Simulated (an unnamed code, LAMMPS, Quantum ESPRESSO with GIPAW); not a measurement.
# Si4Al6H4O19: 17O MQMAS, from peak positions to sites

The model is a hydrous aluminosilicate glass of 33 atoms, Si4Al6H4O19, relaxed by DFT; shifts by GIPAW (PBE, against liquid water), field gradients by PAW. The triple-quantum MAS spectrum is simulated at 11.7 T (67.6 MHz, spin 5/2), sheared, with both axes in ppm so that δ_F1 = δ_iso − (10/17) δ_QIS and the centre of gravity δ_F2 = δ_iso + δ_QIS.

```tsv
ridge	atoms	δ_F1 (ppm)	δ_F2 (ppm)
1	1	99.80	28.91
2	1	94.63	-14.63
3	1	85.75	-76.13
4	1	84.90	-79.25
5	1	79.25	31.31
6	1	72.12	42.99
7	1	71.51	21.87
8	1	68.32	30.56
9	1	68.07	21.48
10	1	67.70	27.18
11	1	64.44	37.67
12	1	63.23	19.24
13	1	57.73	-57.79
14	1	56.29	29.07
15	1	55.15	-3.28
16	1	52.95	27.12
17	1	51.39	-6.60
18	1	50.45	26.81
19	1	46.31	6.37
```

**Question.** Find δ_iso and P_Q for each ridge.

δ_iso = (17 δ_F1 + 10 δ_F2) / 27 and δ_QIS = (17/27)(δ_F2 − δ_F1) = −6000 (P_Q/ν0)² ppm, with P_Q = |C_Q| (1 + η²/3)^½.

```tsv
ridge	δ_iso (ppm)	P_Q (MHz)	surroundings in the model	mean bond (Å)	bridge angle (°)
1	73.5	5.83	O on 3 (AlSiSi)	1.828	-
2	54.2	7.23	bridging Al-OH-Si	1.814	125
3	25.8	8.81	bridging Al-OH-Si	1.783	123
4	24.1	8.87	Si-OH	1.662	-
5	61.5	4.79	O on 3 (AlAlSi)	1.804	-
6	61.3	3.74	O on 3 (AlAlAl)	1.846	-
7	53.1	4.88	bridging Al-O-Si	1.637	161
8	54.3	4.25	O on 3 (AlAlSi)	1.844	-
9	50.8	4.72	bridging Al-O-Si	1.663	147
10	52.7	4.41	bridging Al-O-Si	1.687	117
11	54.5	3.58	O on 3 (AlAlAl)	1.846	-
12	46.9	4.59	bridging Al-O-Si	1.680	146
13	14.9	7.44	bridging Al-OH-Al	1.830	99
14	46.2	3.61	bridging Al-O-Si	1.672	111
15	33.5	5.29	bridging Al-O-Si	1.675	163
16	43.4	3.52	bridging Al-O-Si	1.678	114
17	29.9	5.27	bridging Al-O-Si	1.663	165
18	41.7	3.36	O on 3 (AlAlAl)	1.856	-
19	31.5	4.37	bridging Al-O-Si	1.677	131
```

The last columns come from the model and can't be read from the spectrum alone. Sites with P_Q over about 8 MHz are hard to excite and would be weak in a measured spectrum. The shares of structural units belong to this one small cell, cooled at 20 K/ps, and are not those of a real glass. The protons were placed by hand on the quenched network, so some sit on bridging oxygens, where a real glass might have hydrolysed the bridge. In tests on four oxide crystals this set-up gave field gradients 4 to 9 % above those of a second PAW code at oxygen, and 6 % below at Al in corundum. The k mesh (2×2×2, shifted) is coarse and was not converged for this cell. The reference line of 17O has a scatter of 5.0 ppm.

Wall times in the study that this comes from, which may hold more runs than are used here (PBE, Al6Si4H4O19, 33 atoms, k-mesh 2×2×2), on shared hosts:

| program | run | cutoff | hardware | wall time |
| --- | --- | --- | --- | --- |
| unnamed code | SCF and fields at the nuclei | 420 eV | 4 threads of Arm Neoverse V1 | 11 s |

Each time is that of one step. Some steps read the files of earlier runs, which need not all be listed here.

[Logs are printed without paths, hosts, clocks, repeated set-up lines and the standing remarks that a program may print on its own settings, such as how far it seeks lower states.]

[Hosts, paths, dates, database ids (printed as entryN), source tags and the programs' standing remarks are cut or masked in the printed files.]

[Where a shifted k mesh is named, it is that of the shielding runs; field gradients and relaxations by the unnamed code can have run on the unshifted mesh.]

[This study's Quantum ESPRESSO runs used a patched development version (8.0dev).]
